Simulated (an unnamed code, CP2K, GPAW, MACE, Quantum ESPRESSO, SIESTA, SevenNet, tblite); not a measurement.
# Liquid K2CO3 at 1100 K (108 atoms) in GPAW, part 2 of 2

How do the settings of GPAW change the result for liquid K2CO3 at 1100 K (108 atoms)? A plane-wave run serves as the yardstick.

Program: GPAW 26.7.0; the method stands at each step. Banners, paths, timers and routine set-up lines are dropped from the logs unmarked, and long logs keep their key lines alone; longer cuts are marked.

So far. Step 3 (PBE, LCAO dzp, h 0.18 Å, other mixer settings): Against the first run (18 %), the force difference from the reference is 18 %: another solver or mixer reaches the same state. Step 4 (PBE, LCAO sz(dzp), h 0.18 Å): Against the first run (18 %), the force difference from the reference is 112 %, with 576 basis functions against 1620: the smaller basis costs accuracy.

## 5. PBE, LCAO dzp, h 0.28 Å

Method: Kohn-Sham DFT, PBE, PAW, atomic orbitals (dzp).

Contents of run.py:

```python
import numpy as np
from ase.io import read
from gpaw import GPAW, FermiDirac

atoms = read("structure.xyz")
atoms.calc = GPAW(
    mode="lcao",
    basis="dzp",
    h=0.28,
    xc="PBE",
    kpts={"size": (1, 1, 1), "gamma": True},
    occupations=FermiDirac(0.05),
    maxiter=200,
    symmetry={"point_group": False},
    txt="gpaw.txt",
)
energy = atoms.get_potential_energy(force_consistent=True)
forces = atoms.get_forces()
print(f"energy {energy:.6f} eV")
print("forces (eV/A)")
for i, (a, f) in enumerate(zip(atoms, forces)):
    print(f"{i:4d} {a.symbol:2s} {f[0]:10.5f} {f[1]:10.5f} {f[2]:10.5f}")
print(f"Fermi level {atoms.calc.get_fermi_level():.4f} eV")
for k in range(len(atoms.calc.get_ibz_k_points())):
    for s in range(atoms.calc.get_number_of_spins()):
        e = atoms.calc.get_eigenvalues(kpt=k, spin=s)
        n = np.searchsorted(e, atoms.calc.get_fermi_level())
        print(f"k {k} spin {s} levels about the Fermi level:", np.round(e[max(n - 6, 0):n], 4).tolist(), "|", np.round(e[n:n + 6], 4).tolist())
```

Contents of structure.xyz:

```xyz
108
Lattice="12.89176 0.00000 0.00000 0.00000 12.89176 0.00000 0.00000 0.00000 12.89176" Properties=species:S:1:pos:R:3 pbc="T T T"
[... 108 atom lines left out: the same atoms as in the first run ...]
```

Run with:

```bash
$ OMP_NUM_THREADS=1 python run.py > output.txt
```

The log of the run:

```text
energy -539.000720 eV
forces (eV/A)
   0 C    -1.73608    5.02363    1.99140
   1 O    -0.94181   -2.42177   -2.50841
   2 O     3.31399   -6.00365   -0.22454
   3 O    -1.62831    0.38584    0.02398
   4 C     3.47146   -8.47153   -1.87735
   5 O     1.56439   15.89201    7.94280
   6 O    -5.00126   -4.52339   -4.07162
   7 O     2.35896   -1.66689    1.93671
   8 C     4.70369   -1.89277    7.72966
   9 O     5.78512    6.28249   -0.83970
  10 O   -10.11682   -6.06982   -9.02467
  11 O     3.42021   -1.13301   -1.26207
[...]
103 K     0.32990    0.18969    0.13860
 104 K     1.41852    0.68805   -1.05802
 105 K     0.18814    0.28120    1.16091
 106 K    -0.48698   -0.29106    0.22224
 107 K    -0.50832    0.67891   -0.03419
Fermi level 3.5594 eV
k 0 spin 0 levels about the Fermi level: [2.2445, 2.2591, 2.4198, 2.4419, 2.5903, 3.3082] | [3.8107, 4.609, 4.7273, 4.9231, 5.0312, 5.1107]
```

gpaw.txt:

```text
Input parameters:
  mode=LCAO(),
  basis={'default': 'dzp'},
  h=0.28,
  kpts=MonkhorstPack(size=(1, 1, 1), gamma=True),
  maxiter=200,
  occupations=Occupations(name='fermi-dirac', width=0.05, fixmagmom=False),
  symmetry=Symmetry(point_group=False),
  xc=XC(name='PBE')
[... lines left out ...]
  Fermi-Dirac:
[... lines left out ...]
convergence criteria:
- Maximum [total energy] change in last 3 cyles: 0.0005 eV / valence electron
[... lines left out ...]
Converged in 10 steps
[... lines left out ...]
  Free energy:    -539.000720
[... lines left out ...]
Fermi level: 3.559
[... lines left out ...]
|          0 |       -29.500 |     2.000 |
|        ... |               |           |
|        352 |         2.199 |     2.000 |
|        353 |         2.219 |     2.000 |
[...]
|        367 |         5.540 |     0.000 |
|        ... |               |           |
|        435 |         9.563 |     0.000 |
Gap: 0.503 eV
Transition (v -> c):
  (s=0, k=0, n=359, [0.00, 0.00, 0.00]) -> (s=0, k=0, n=360, [0.00, 0.00, 0.00])
No difference between direct/indirect transitions
```

Hardware: 1 thread of Arm Neoverse V1, shared host.

Numbers from this run, and their distance from the reference:

```
r.m.s. force component                           : 3.72 eV/Å
r.m.s. difference of force components            : 1306 meV/Å
longest difference of force vectors              : 5235 meV/Å
force difference over r.m.s. force               : 43.27 %
slope of forces against the reference's          : 1.166
correlation of force components                  : 0.946
gap (highest filled to lowest empty level) : 0.5025 eV
gap difference                                   : -0.4382 eV
energy less the same-level run's                 : 514.6 meV/atom
r.m.s. force difference from the same-level run  : 1162 meV/Å
```

This is a coarse setting, run to see what it loses.

Against the first run (18 %), the force difference from the reference is 43 %: the grid matters here.

The difference per atom is largest on O (3.0 eV/Å on average, against 0.69 on C). The forces add up to 1.5 eV/Å instead of zero, usually a sign of too coarse a grid.

## 6. Side by side

Differences are against the plane-wave reference, forces as r.m.s. over components; share is that over the reference's r.m.s. force, slope the least-squares factor from reference forces to these. Total energies of different programs have different zeros and aren't compared.

| run | Δ force, r.m.s. (meV/Å) | share (%) | slope | Δ gap (eV) | cores |
| --- | --- | --- | --- | --- | --- |
| reference | - | - | - | - | 1 |
| GPAW PBE, LCAO dzp, h 0.18 Å | 535 | 17.7 | 1.150 | -0.432 | 2 |
| GPAW PBE, LCAO dzp, h 0.18 Å, other mixer settings | 536 | 17.8 | 1.151 | -0.432 | 2 |
| GPAW PBE, LCAO sz(dzp), h 0.18 Å (coarse) | 3392 | 112 | 1.880 | -0.314 | 1 |
| GPAW PBE, LCAO dzp, h 0.28 Å (coarse) | 1306 | 43.3 | 1.166 | -0.438 | 1 |

Rows marked coarse were listed beforehand as settings not expected to be converged; some can still land near the reference.

Within one program, basis, potentials and functional, energies share a zero. Each run against its twin at the usual cutoff or grid and solver:

| run | twin | Δ energy (meV/atom) | Δ force, r.m.s. (meV/Å) |
| --- | --- | --- | --- |
| GPAW PBE, LCAO dzp, h 0.18 Å, other mixer settings | LCAO dzp, h 0.18 Å | 0 | 2.86 |
| GPAW PBE, LCAO dzp, h 0.28 Å | LCAO dzp, h 0.18 Å | 515 | 1162 |

## 7. Results

```
nearest in forces : a tie at 18 % of 2 runs: GPAW PBE, LCAO dzp, h 0.18 Å; GPAW PBE, LCAO dzp, h 0.18 Å, other mixer settings
```

What this shows: The PBE runs in local orbitals, coarse settings apart, differ by 18 % in each run; basis, grid and potentials can all enter. Runs with settings chosen to be coarse differ by 43 % (GPAW PBE, LCAO dzp, h 0.28 Å) to 112 % (GPAW PBE, LCAO sz(dzp), h 0.18 Å), their programs' other errors included. GPAW PBE, LCAO dzp, h 0.18 Å, other mixer settings stiffens the forces by a factor of 1.15 while following their directions (correlation 0.997); the slopes of the 4 GPAW runs lie between 1.15 and 1.88. At the same functional, gaps differ from the reference's 0.941 eV by between -0.44 and -0.31 eV. The frame stands for 1100 K, but pressures are static and levels are smeared at 580 K. The network of bonds at the start is that of the classical potential that made the cell, and needn't be the one that DFT or experiment would give. The reference's stress is far from hydrostatic: its diagonal is 7.5, 9.6, 3.5 GPa, compression counted positive. The electronic-structure runs sample only Γ, in a cell whose shortest periodic width is 13 Å.

[Also dropped from logs without a mark: logging warnings of Python, and SIESTA's first energy breakdown and zero terms.]

[Logs are printed without paths, hosts, clocks, repeated set-up lines and the standing remarks that a program may print on its own settings, such as how far it seeks lower states.]

[Hosts, paths, dates, database ids (printed as entryN), source tags and the programs' standing remarks are cut or masked in the printed files.]

[This study's Quantum ESPRESSO runs used version 7.5.]
